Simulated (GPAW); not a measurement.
Entries from a set of simulations; values are calculated unless marked as measured.

```json
{"subject": "TlTe (GaSe-type monolayer): one start, several treatments of the self-energy", "lattice_ang": [[4.3228, 0.0, 0.0], [-2.1614, 3.7436, 0.0], [0.0, 0.0, 16.2]], "atoms": [["Tl", 0.3333, 0.6667, 0.5859], ["Tl", 0.3333, 0.6667, 0.4141], ["Te", 0.6667, 0.3333, 0.6717], ["Te", 0.6667, 0.3333, 0.3283]], "method": "DFT, LDA, plane waves, PAW (and 3 further levels or steps)", "program": "GPAW 26.7.0", "settings_of_one_run": "cutoff 450 eV, GPAW PAW setups 1.2.1 data release, 6×6×1 k-mesh, nbands 286", "cost": "4 runs, 8.9 min in all on 4 MPI ranks of Arm Neoverse V2, shared host (the runs of this entry)", "notes": "The structure was relaxed with LDA. Limits: no spin-orbit coupling. Bands and cutoff are finite, so the gap is not at the basis limit. The miss can reach some tenths of an eV and take either sign; the mesh is an error of its own.", "results": {"one_shot_hse06": "1.413 eV", "g0w0_extrapolated_in_the_cutoff": "1.689 eV", "one_shot_pbe0": "1.975 eV", "known_limits": "not at the basis limit; no spin-orbit coupling"}}
```

[Paths, hosts, dates, memory and timing lines, banners, echoed tables and standing remarks are left out of the program output.]

[Logs are printed without paths, hosts, clocks, repeated set-up lines and the standing remarks that a program may print on its own settings, such as how far it seeks lower states.]

[Runs of the session that timed out or met a known fault of the program may be left out.]

[Hosts, paths, dates, database ids (printed as entryN), source tags and the programs' standing remarks are cut or masked in the printed files.]
